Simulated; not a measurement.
# Simulated STM of 1T-MnBr2, 2 layers, AB, part 2 of 3

Wanted: filled- and empty-state images of 1T-MnBr2, 2 layers, AB.

Plane-wave DFT, r2SCAN-D4, built-in PAW (the session's first sound run).

So far. Step 2 (Relaxing the slab): The lattice constant a goes from 3.534 to 3.848 Å.

**3. Images and spectra**

This step: plane-wave DFT, r2SCAN-D4, built-in PAW; Tersoff-Hamann images.

In the Tersoff-Hamann model the current follows the density of the states between the Fermi level and the bias, at the tip's place. That density is a faint tail, so the mesh is dense, empty bands are added and converged tightly, and narrow windows give the spectrum.

The cell differs from the one that the last finished run ended in (c 49.553 → 26.365 Å).

Input file input.yaml:

```yaml
crystal:
  lattice:
    - [3.8478899743, 0.0, 0.0]
    - [-1.9239449871, 3.3323704687, 0.0]
    - [0.0, 0.0, 26.3645076139]
  atoms:
    - { symbol: Br, position: [0.6666666667, 0.3333333333, 0.3224031385], spin: 0.09 }
    - { symbol: Mn, position: [0.0, 0.0, 0.3798227703], spin: 4.52 }
    - { symbol: Br, position: [0.3333333333, 0.6666666667, 0.4371309956], spin: 0.09 }
    - { symbol: Br, position: [0.0, 0.0, 0.5628690044], spin: 0.09 }
    - { symbol: Mn, position: [0.3333333333, 0.6666666667, 0.6201772297], spin: 4.52 }
    - { symbol: Br, position: [0.6666666667, 0.3333333333, 0.6775968615], spin: 0.09 }
magnetization:
  spin_polarized: true
kpoints:
  mp_grid: { grid: [18, 18, 1] }
hamiltonian:
  xc: r2scan
  dispersion: d4
scf:
  occupations: { method: fermi_dirac, width: 0.05 }
  convergence: { dr2_threshold: 1.0e-09 }
  n_extra_bands: 13
efield:
  axis: 3
  dipole_correction: true
  ramp_position: 0.97
  ramp_width: 0.06
output:
  band_densities:
    - { e_range: [-0.8, 0] }
    - { e_range: [-2.0, 0] }
    - { e_range: [-3.0, 0] }
    - { e_range: [0, 0.8] }
    - { e_range: [0, 2.0] }
    - { e_range: [0, 3.0] }
    - { e_range: [-3.0, -2.8] }
    - { e_range: [-2.8, -2.6] }
    - { e_range: [-2.6, -2.4] }
    - { e_range: [-2.4, -2.2] }
    - { e_range: [-2.2, -2.0] }
    - { e_range: [-2.0, -1.8] }
    - { e_range: [-1.8, -1.6] }
    - { e_range: [-1.6, -1.4] }
    - { e_range: [-1.4, -1.2] }
    - { e_range: [-1.2, -1.0] }
    - { e_range: [-1.0, -0.8] }
    - { e_range: [-0.8, -0.6] }
    - { e_range: [-0.6, -0.4] }
    - { e_range: [-0.4, -0.2] }
    - { e_range: [-0.2, 0.0] }
    - { e_range: [0.0, 0.2] }
    - { e_range: [0.2, 0.4] }
    - { e_range: [0.4, 0.6] }
    - { e_range: [0.6, 0.8] }
    - { e_range: [0.8, 1.0] }
    - { e_range: [1.0, 1.2] }
    - { e_range: [1.2, 1.4] }
    - { e_range: [1.4, 1.6] }
    - { e_range: [1.6, 1.8] }
    - { e_range: [1.8, 2.0] }
    - { e_range: [2.0, 2.2] }
    - { e_range: [2.2, 2.4] }
    - { e_range: [2.4, 2.6] }
    - { e_range: [2.6, 2.8] }
    - { e_range: [2.8, 3.0] }
  band_residual_tolerance: 0.0001
  dos: { projected: true, e_range: [-5, 4] }
  write_potential: true
  write_density: true
  volumetric_format: npy
```

On the command line:

```
$ dft run input.yaml --threads 4 --pin off --max-ram 12288MiB --backend cpu --events-out ev --progress --plain --runs-dir out
```

Numbers of over 12 decimals in the logs are rounded to 6 here.

The log of the run:

```text
[...]
Crystal: 6 atoms, lattice volume = 338.061 Å³
Basis set: ecut = 500 eV, 8455 PW (Γ), exchange–correlation on 120×120×800 points (64 copies of the dense FFT grid, shifted against one another)
Bands: 42, of which v1, the nominal top of the filled ones, is band 29 counted from 1 (28 counted from 0)
Symmetry: 6 space group operations
k-points: 37 of 324 (time reversal used)
[...]
Starting moments: Σ|m| = 9.4 μB on 6 of 6 sites
[...]
SCF iter   1: F=—  HF=-18985.743615 eV  |F-HF|=—  |Δ(HF+E_count)|=         —  Δρ=2.37e-2 (↑2.37e-2 ↓1.01e-2)  dr2=8.14e-1  dr2_τ=2.16e-2  dr2_m=7.22e-1  M=10.000 μB ∫|m|=10.001 μB  β_m=1.00  ethr=1.84e-3  p=-0.000 e·Å  D=-1.03e-14 V/Å  ΔV_dip=0.00 eV  dr2_dipole=9.05e-10  V_vac-E_F(+/−)=5.48/5.48 eV  ⟨swp⟩=3.0  Hψ=24241  notcnv=0
[...]
efield: sawtooth ramp at fractional position 0.9700 (set: `efield.ramp_position`, or a place that a band, a saddle search or an elastic batch's reference lends), width 0.0600; the density the first Hamiltonian is built on has a dipole p = -0.000 e·Å; the dipole correction subtracts the counter field D = -1.03e-14 V/Å, which shifts the + side's vacuum level by +0.00 eV against the − side's; the planar-averaged density in the ramp window peaks in size at 4.1e-8 e/Å³
[...]
SCF iter   2: F=—  HF=-18985.109116 eV  |F-HF|=—  |Δ(HF+E_count)|=   6.34e-1  Δρ=8.10e-3 (↑5.64e-3 ↓8.10e-3)  dr2=4.85e-1  dr2_τ=1.42e-2  dr2_m=1.14e-2  M=10.000 μB ∫|m|=10.002 μB  β_m=1.00  ethr=1.40e-3  p=-0.000 e·Å  D=-3.99e-6 V/Å  ΔV_dip=0.00 eV  dr2_dipole=1.28e-9  V_vac-E_F(+/−)=4.95/4.95 eV  ⟨swp⟩=3.8  Hψ=7817  notcnv=0  defer=165  κ⁻¹=1.0e0(r=1)
[...]
SCF iter  24: F=-18987.327179 eV  HF=-18987.327179 eV  |F-HF|=0.00e0  |Δ(HF+E_count)|=  3.02e-10  Δρ=8.40e-8 (↑8.40e-8 ↓6.95e-8)  dr2=2.59e-11  dr2_τ=1.35e-12  dr2_m=8.25e-12  M=0.000 μB ∫|m|=9.992 μB  ethr=1.00e-12  p=0.000 e·Å  D=7.18e-7 V/Å  ΔV_dip=-0.00 eV  dr2_dipole=7.94e-13  V_vac-E_F(+/−)=5.19/5.19 eV  ⟨swp⟩=16.9  Hψ=16090  notcnv=0
SCF 1 converged in 24 iterations: F = -18987.327179 eV  dr2 = 2.59e-11
[...]
WARN: the starting moments were not kept: 1 of 6 ended reversed and 1 kept their direction, counting a site from 0.1 μB. The largest reversed, site 4 (counted from 0, in the order of the report's site_moments_mub), started with +4.52 μB and closes at -4.5e0 μB in its sphere. The net magnetisation is 0.0e0 μB in size, at most 0.1 of the 9.4 μB that the starting moments add up to as vectors. The SCF closed on another m [...]
[...]
this state was not tested for a lower state beside it, because the mixer in use, unlike msr1, does not test its closes by its own steps (another_mixer; see scf.mixing.algorithm and scf.lower_state_search)
SCF converged after 24 iterations
Magnetization: 0.0000 μB (29.0000 up, 29.0000 down)
Absolute magnetization: 9.9909 μB (∫|ρ↑−ρ↓|, with the PAW one-centre terms)
[...]
Per-site moments (μB) at R_I (Å): [(0.089303, 1.108937), (4.514809, 1.108255), (0.088423, 1.108255), (-0.088423, 1.108255), (-4.514809, 1.108255), (-0.089303, 1.108937)]
Free energy (F): -18987.327179 eV
[...]
Internal energy: -18987.327179 eV  (E = F + TS)
E sigma→0 (E₀):  -18987.327179 eV
Fermi energy:    -0.017314 eV
Dipole field:    D = -0.000000 V/Å  (p = -0.000000 e·Å, saw-weighted, corrected)
Work function:   Φ+ = 5.1930 eV   Φ− = 5.1930 eV
Levels:          The Fermi level and band energies are counted from a zero that moves with the ramp; work functions are not
[...]
--- Band table (eV; the first three rows and the last of 74) ---
  k-point 0 ↑: bands = [... 25 lower, -2.5444, -2.5444, -1.3236, -1.3236, 1.6973, 1.6973, 1.8597, 2.6915, ... 9 higher]
  k-point 1 ↑: bands = [... 25 lower, -2.6413, -2.5738, -1.4126, -1.3390, 1.6951, 1.7259, 1.8867, 2.6293, ... 9 higher]
  k-point 2 ↑: bands = [... 25 lower, -2.6521, -2.6400, -1.6307, -1.3780, 1.6693, 1.8035, 1.9631, 2.5263, ... 9 higher]
  k-point 36 ↓: bands = [... 25 lower, -3.2811, -3.2768, -1.8211, -1.8199, 1.9689, 2.1357, 2.1371, 2.7012, ... 9 higher]
--- Band densities, each state counted as filled ---
  window                                       electrons  max residual (eV)  cut levels
  e_range: [-0.8, 0]                 0.000000 + 0.000000                  -           0
  e_range: [-2, 0]                   2.000000 + 2.000000             2.0e-6           0
  e_range: [-3, 0]                   3.219136 + 3.219136             2.8e-6           0
  e_range: [0, 0.8]                  0.000000 + 0.000000                  -           0
  e_range: [0, 2]                    1.376543 + 1.376543             4.5e-5           0
  e_range: [0, 3]                    5.021605 + 5.021605             4.5e-5           0
  e_range: [-3, -2.8]                0.722222 + 0.722222             2.8e-6           0
  e_range: [-2.8, -2.6]              0.472222 + 0.472222             2.2e-6           0
  e_range: [-2.6, -2.4]              0.024691 + 0.024691             8.7e-7           0
  e_range: [-2.4, -2.2]              0.000000 + 0.000000                  -           0
  e_range: [-2.2, -2]                0.000000 + 0.000000                  -           0
  e_range: [-2, -1.8]                0.530864 + 0.530864             1.8e-6           0
  e_range: [-1.8, -1.6]              0.851852 + 0.851852             2.0e-6           0
  e_range: [-1.6, -1.4]              0.537037 + 0.537037             1.8e-6           0
  e_range: [-1.4, -1.2]              0.080247 + 0.080247             9.4e-7           0
  e_range: [-1.2, -1]                0.000000 + 0.000000                  -           0
  e_range: [-1, -0.8]                0.000000 + 0.000000                  -           0
  e_range: [-0.8, -0.6]              0.000000 + 0.000000                  -           0
  e_range: [-0.6, -0.4]              0.000000 + 0.000000                  -           0
  e_range: [-0.4, -0.2]              0.000000 + 0.000000                  -           0
  e_range: [-0.2, 0]                 0.000000 + 0.000000                  -           0
  e_range: [0, 0.2]                  0.000000 + 0.000000                  -           0
  e_range: [0.2, 0.4]                0.000000 + 0.000000                  -           0
  e_range: [0.4, 0.6]                0.000000 + 0.000000                  -           0
  e_range: [0.6, 0.8]                0.000000 + 0.000000                  -           0
  e_range: [0.8, 1]                  0.000000 + 0.000000                  -           0
  e_range: [1, 1.2]                  0.000000 + 0.000000                  -           0
  e_range: [1.2, 1.4]                0.120370 + 0.120370             3.5e-5           0
  e_range: [1.4, 1.6]                0.296296 + 0.296296             4.5e-5           0
  e_range: [1.6, 1.8]                0.450617 + 0.450617             4.5e-5           0
  e_range: [1.8, 2]                  0.509259 + 0.509259             4.1e-5           0
  e_range: [2, 2.2]                  0.679012 + 0.679012             3.7e-5           0
  e_range: [2.2, 2.4]                0.944444 + 0.944444             2.5e-5           0
  e_range: [2.4, 2.6]                0.425926 + 0.425926             4.1e-5           0
  e_range: [2.6, 2.8]                1.095679 + 1.095679             3.1e-5           0
  e_range: [2.8, 3]                  0.500000 + 0.500000             1.3e-5           0
```

Run time: 2 min. Hardware: 4 threads of Arm Neoverse V2, shared host; peak memory 2.3 GiB; 7.7 min of CPU time.

The column dr2 measures how far the density is from self-consistency, as an energy; F and HF (Harris–Foulkes) agree once it is small.

Numbers from this step:

* site moments: 0.08930, 4.515, 0.08842, -0.08842, -4.515, -0.08930 μB
* gap on the k-mesh: 2.619 eV
* dipole along the normal: -3.82e-7 e·Å
* decay constant at -2 V: 1.512 Å⁻¹
* decay constant at -3 V: 1.505 Å⁻¹
* decay constant at +2 V: 1.104 Å⁻¹
* decay constant at +3 V: 0.9364 Å⁻¹
* ionisation energy, upper face: 6.499 eV
* electron affinity, upper face: 3.880 eV

Tip height over the top atom over a1 and a2. Constant current at the density 1.671e-06 e/Å^3, sample bias +2 V, tip polarisation 0.4 along the up spin.

Ten even steps from '0' (3.87 Å) to '9' (4.13 Å), each cell a mean:
```
333333333344444444443333333333
333333333333333333333333333333
333332222222222222222233333333
333322221111111111222233333443
433322111000000111222333444444
433321110000000112233344455544
443221100000000122334455555555
443221100000001223445566666655
543221100000112334556677777665
543221100001123445667788877766
543221100112234566778888888766
543221111123345677889999988766
543222112234456778999999988766
543322222344567789999999988765
443322233455677899999999887765
433323334456778899999999877655
433333344566778899999988776654
333333445566778889988887765544
333333445566777888888776655443
333333445556677777777665554433
333333444555666666666555444333
333333344445555555555444433333
```
Columns: a1 from 0 to 0.967; rows upwards: a2 from 0 to 0.967.

Tip height over the top atom over a1 and a2. Constant current at the density 1.351e-04 e/Å^3, sample bias -2 V.

Values in Å, 12 rows by 16 columns, each cell a mean:
```
2.18 2.21 2.26 2.32 2.37 2.42 2.45 2.46 2.46 2.44 2.40 2.35 2.30 2.24 2.20 2.17
2.26 2.26 2.27 2.28 2.30 2.32 2.33 2.33 2.33 2.31 2.29 2.28 2.27 2.26 2.26 2.26
2.36 2.33 2.29 2.25 2.22 2.21 2.20 2.21 2.23 2.26 2.30 2.34 2.37 2.39 2.39 2.38
2.44 2.39 2.32 2.24 2.17 2.14 2.15 2.20 2.27 2.35 2.41 2.46 2.50 2.51 2.51 2.49
2.50 2.43 2.33 2.24 2.16 2.16 2.22 2.31 2.41 2.49 2.55 2.59 2.62 2.62 2.60 2.56
2.53 2.44 2.33 2.24 2.20 2.24 2.34 2.44 2.53 2.60 2.65 2.68 2.69 2.68 2.65 2.60
2.52 2.42 2.32 2.26 2.27 2.36 2.46 2.56 2.64 2.69 2.73 2.74 2.74 2.72 2.67 2.61
2.48 2.37 2.29 2.28 2.35 2.45 2.55 2.63 2.70 2.74 2.76 2.76 2.75 2.71 2.65 2.57
2.40 2.31 2.27 2.32 2.41 2.51 2.60 2.67 2.72 2.75 2.76 2.75 2.72 2.67 2.59 2.50
2.30 2.25 2.26 2.34 2.44 2.54 2.62 2.67 2.71 2.73 2.72 2.70 2.66 2.59 2.51 2.41
2.21 2.20 2.26 2.35 2.45 2.53 2.60 2.64 2.66 2.67 2.65 2.61 2.55 2.47 2.38 2.28
2.15 2.18 2.26 2.34 2.43 2.49 2.54 2.57 2.58 2.57 2.54 2.49 2.42 2.34 2.26 2.18
```
Columns: a1 from 0 to 0.967; rows upwards: a2 from 0 to 0.967.

Tip height over the top atom over a1 and a2. Constant current at the density 8.174e-05 e/Å^3, sample bias -2 V, tip polarisation 0.4 along the up spin.

Values in Å, 12 rows by 16 columns, each cell a mean:
```
2.18 2.21 2.26 2.32 2.37 2.42 2.45 2.46 2.46 2.44 2.40 2.35 2.30 2.24 2.19 2.17
2.26 2.26 2.27 2.28 2.30 2.32 2.33 2.33 2.33 2.31 2.29 2.28 2.27 2.26 2.26 2.26
2.36 2.33 2.29 2.25 2.22 2.21 2.20 2.21 2.23 2.26 2.30 2.34 2.37 2.39 2.39 2.38
2.44 2.39 2.31 2.24 2.17 2.14 2.15 2.20 2.27 2.35 2.41 2.46 2.50 2.51 2.51 2.49
2.50 2.43 2.33 2.24 2.16 2.15 2.21 2.31 2.41 2.49 2.55 2.59 2.62 2.62 2.60 2.57
2.53 2.44 2.33 2.24 2.20 2.24 2.34 2.44 2.53 2.60 2.65 2.68 2.69 2.68 2.65 2.60
2.52 2.42 2.32 2.26 2.27 2.36 2.46 2.56 2.64 2.69 2.73 2.74 2.74 2.72 2.67 2.61
2.48 2.37 2.29 2.28 2.35 2.45 2.55 2.63 2.70 2.74 2.76 2.76 2.75 2.71 2.65 2.57
2.40 2.31 2.27 2.31 2.41 2.51 2.60 2.67 2.72 2.75 2.76 2.75 2.72 2.67 2.59 2.50
2.30 2.24 2.26 2.34 2.44 2.54 2.62 2.67 2.71 2.73 2.72 2.70 2.66 2.59 2.51 2.41
2.20 2.20 2.26 2.35 2.45 2.53 2.60 2.64 2.66 2.67 2.65 2.61 2.55 2.47 2.38 2.28
2.15 2.18 2.26 2.34 2.43 2.49 2.54 2.57 2.58 2.57 2.54 2.49 2.42 2.34 2.26 2.18
```
Columns: a1 from 0 to 0.967; rows upwards: a2 from 0 to 0.967.

Tip height over the top atom over a1 and a2. Constant current at the density 1.895e-06 e/Å^3, sample bias -3 V, tip polarisation 0.4 along the up spin.

Values in Å, 12 rows by 16 columns, each cell a mean:
```
3.90 3.91 3.92 3.94 3.96 3.97 3.99 3.99 3.99 3.98 3.97 3.95 3.93 3.92 3.90 3.90
3.92 3.92 3.93 3.93 3.94 3.94 3.95 3.95 3.94 3.94 3.94 3.93 3.93 3.92 3.92 3.92
3.95 3.94 3.93 3.93 3.92 3.91 3.91 3.91 3.92 3.93 3.94 3.95 3.96 3.96 3.96 3.96
3.98 3.96 3.94 3.92 3.90 3.90 3.90 3.91 3.93 3.95 3.97 3.99 4.00 4.01 4.01 4.00
4.01 3.98 3.95 3.92 3.90 3.90 3.91 3.94 3.97 4.00 4.03 4.05 4.06 4.06 4.05 4.03
4.02 3.98 3.95 3.92 3.91 3.92 3.95 3.98 4.02 4.05 4.08 4.09 4.10 4.09 4.08 4.05
4.01 3.97 3.94 3.93 3.93 3.95 3.99 4.03 4.07 4.10 4.11 4.12 4.12 4.11 4.08 4.05
4.00 3.96 3.94 3.93 3.95 3.98 4.02 4.06 4.10 4.12 4.13 4.13 4.12 4.10 4.07 4.04
3.97 3.94 3.93 3.94 3.97 4.01 4.05 4.08 4.11 4.13 4.13 4.13 4.11 4.08 4.05 4.01
3.93 3.92 3.92 3.95 3.98 4.02 4.06 4.09 4.11 4.11 4.11 4.10 4.08 4.04 4.01 3.97
3.91 3.90 3.92 3.95 3.98 4.02 4.05 4.07 4.08 4.08 4.07 4.05 4.03 3.99 3.96 3.93
3.89 3.90 3.92 3.95 3.98 4.00 4.02 4.04 4.04 4.04 4.02 4.00 3.98 3.95 3.92 3.90
```
Columns: a1 from 0 to 0.967; rows upwards: a2 from 0 to 0.967.

Density over a1 and a2. Constant height 4 Å over the top atom, sample bias -3 V, tip polarisation 0.4 along the up spin.

Ten even steps from '0' (1.39 × 1e-6 e/Å³) to '9' (2.95 × 1e-6 e/Å³), each cell a mean:
```
000001112222333333222111000000
000000111122222222211110000000
000001111111111111111100000000
111111100000001111111111111111
111111000000000000111111111111
221111000000000001111222222222
222111000000000011122333333333
322111000000001112233444444443
332211000000011223345555655544
432211000000112334556667766654
432211000011123445667778777655
432111000112234566788888887655
332111001122345677899999887654
322111111223456778999999887654
321111111234556789999998876543
211100112234567889999998765443
110000112344567889999887654432
100001112345567788888776543321
000001122344566777777655432211
000001122344556666665543321100
000001112334455555544332211000
000001112233444444433222110000
```
Columns: a1 from 0 to 0.967; rows upwards: a2 from 0 to 0.967.

Local density of states 4 A over the top atom against energy, zero at the Fermi level of the run, which the smearing sets inside the gap; values in e/(Å³ eV):

```csv
energy (eV),mean over the cell,over Br (atom 6),over Mn (atom 5)
-2.90,3.7e-6,5.4e-6,2.8e-6
-2.70,1.7e-6,2.4e-6,1.3e-6
-2.50,5.8e-10,8.1e-19,5.7e-19
-2.30,0,0,0
-2.10,0,0,0
-1.90,3.0e-6,4.1e-6,2.3e-6
-1.70,3.5e-6,6.7e-6,2.4e-6
-1.50,5.4e-7,9.1e-7,3.8e-7
-1.30,2.1e-8,1.6e-8,1.9e-8
-1.10,0,0,0
-0.90,0,0,0
-0.70,0,0,0
-0.50,0,0,0
-0.30,0,0,0
-0.10,0,0,0
0.10,0,0,0
0.30,0,0,0
0.50,0,0,0
0.70,0,0,0
0.90,0,0,0
1.10,0,0,0
1.30,3.0e-7,5.2e-7,1.4e-7
1.50,1.2e-6,1.7e-6,8.7e-7
1.70,1.5e-6,2.1e-6,1.1e-6
1.90,3.0e-6,3.9e-6,2.5e-6
2.10,5.4e-6,7.2e-6,4.4e-6
2.30,3.2e-6,4.3e-6,2.8e-6
2.50,2.5e-5,2.3e-5,2.4e-5
2.70,2.1e-5,2.1e-5,1.8e-5
2.90,2.8e-5,3.2e-5,2.7e-5
```

The spin polarisation of the vacuum states at 4 A by energy, zero at the Fermi level of the run, which the smearing sets inside the gap:

```csv
energy (eV),mean over the cell,over Br (atom 6),over Mn (atom 5)
-2.90,-0.414,-0.332,-0.468
-2.70,0.553,0.588,0.549
-2.30,-,-,-
-2.10,-,-,-
-1.70,-0.988,-0.990,-0.986
-1.50,-0.985,-0.986,-0.982
-1.30,-0.909,-0.855,-0.909
-0.90,-,-,-
-0.70,-,-,-
-0.50,-,-,-
-0.10,-,-,-
0.10,-,-,-
0.50,-,-,-
0.70,-,-,-
0.90,-,-,-
1.30,0.992,0.999,0.986
1.50,0.996,0.998,0.996
1.70,0.988,0.990,0.987
2.10,0.986,0.987,0.984
2.30,0.992,0.992,0.991
2.70,0.641,0.642,0.602
2.90,-0.377,-0.191,-0.395
```

States from 0 to 3 eV. Planar mean of the window's density against height over the top atom:

```csv
height over the top atom (Å),planar mean of the window's density (e/Å³)
1.50,0.00217
1.75,0.00132
2.00,8.0e-4
2.25,4.9e-4
2.50,3.0e-4
2.75,1.9e-4
3.00,1.2e-4
3.25,7.2e-5
3.50,4.5e-5
3.75,2.8e-5
4.00,1.7e-5
4.25,1.1e-5
4.50,6.9e-6
4.75,4.3e-6
5.00,2.8e-6
5.25,1.8e-6
5.50,1.1e-6
5.75,7.2e-7
6.00,4.6e-7
6.25,3.0e-7
6.50,2.0e-7
6.75,1.3e-7
```

Projected DOS per atom over height of the atomic layer and energy from the Fermi level. Layers: Br Mn Br Br Mn Br from below.

Ten even steps from '0' (0.00 states/eV) to '9' (4.12 states/eV), each cell a mean:
```
010010
000000
030030
060060
090090
050050
010010
000000
000000
000000
000000
000000
000000
222222
111111
000000
202202
444444
585585
333333
111111
343343
```
Columns: height of the atomic layer (Å) from 8.5 to 17.9 (not evenly spaced); rows upwards: energy from the Fermi level (eV) from -4.97 to 3.92.

Site moment by atom:

```csv
atom,site moment (μB)
Br1,0.09
Mn2,4.51
Br3,0.09
Br4,-0.09
Mn5,-4.51
Br6,-0.09
```

Spin density in the ca plane at fractional y = 0.000, with atoms of Mn and Br within 0.2 Å of it.

Ten even steps from '0' (-0.1 e/Å³) to '9' (7.7 e/Å³), each cell a mean:
```
00000000000000000000000363000000000000000000
00000000000000000000000010000000000000000000
00000000000000000000000000000000000000000000
00000000000000000000000000000000000000000000
00000000000000000000000000000000000000000000
00000000000000000000000000000000000000000000
00000000000000000000000000000000000000000000
00000000000000000000000000000000000000000000
00000000000000000000000131000000000000000000
00000000000000000000000595100000000000000000
```
Columns run along c (16.0 Å, from fractional 0.05 to 0.65 of the cell), rows up along a (3.8 Å). Atoms in or near the plane, at fractional coordinates: Mn at (0.38, 0.00), Br at (0.56, 0.00).

Band density in the ca plane at fractional y = 0.000, with atoms of Mn and Br within 0.2 Å of it.

Values in units of 1e-1 Å⁻³, 6 rows by 16 columns, each cell a mean:
```
0.0 0.0 0.0 0.0 0.0 0.0 0.0 0.0 3.5 2.5 0.0 0.0 0.2 0.7 0.7 0.0
0.0 0.0 0.0 0.0 0.0 0.0 0.1 0.1 0.1 0.1 0.1 0.1 0.1 0.4 0.2 0.0
0.0 0.0 0.0 0.0 0.0 0.0 0.1 0.3 0.1 0.1 0.3 0.1 0.0 0.1 0.0 0.0
0.0 0.0 0.0 0.0 0.0 0.0 0.1 0.2 0.0 0.1 0.2 0.1 0.0 0.1 0.0 0.0
0.0 0.0 0.0 0.0 0.0 0.0 0.0 0.1 0.4 0.4 0.1 0.0 0.1 0.6 0.3 0.0
0.0 0.0 0.0 0.0 0.0 0.0 0.0 0.0 5.4 3.6 0.0 0.0 0.3 0.5 0.8 0.1
```
Columns run along c (16.0 Å, from fractional 0.05 to 0.65 of the cell), rows up along a (3.8 Å). Atoms in or near the plane, at fractional coordinates: Mn at (0.38, 0.00), Br at (0.56, 0.00).

Band density in the ca plane at fractional y = 0.000, with atoms of Mn and Br within 0.2 Å of it.

Ten steps, logarithmic in the rise over the least value, from '0' (0.0 Å⁻³) to '9' (1.9 Å⁻³), each cell a mean:
```
11111111111111111111113798411111112443454211
11111111111111111111112454311111112344443111
11111111111111111112211121112211111233322111
11111111111111111122221111122221111112111111
11111111111111111123332111223322111111111111
11111111111111111123322111223321111111111111
11111111111111111122221111122221111122221111
11111111111111111111112233211111112334432111
11111111111111111111113676311111112444443211
11111111111111111111113898411111113440254211
```
Columns run along c (16.0 Å, from fractional 0.05 to 0.65 of the cell), rows up along a (3.8 Å). Atoms in or near the plane, at fractional coordinates: Mn at (0.38, 0.00), Br at (0.56, 0.00).

Over the biases and setpoints the corrugation runs from 0.089 to 0.94 Å.

[end of part 2 of 3]

[Logs are printed without paths, hosts, clocks, repeated set-up lines and the standing remarks that a program may print on its own settings, such as how far it seeks lower states.]

[Hosts, paths, dates, database ids (printed as entryN), source tags and the programs' standing remarks are cut or masked in the printed files.]
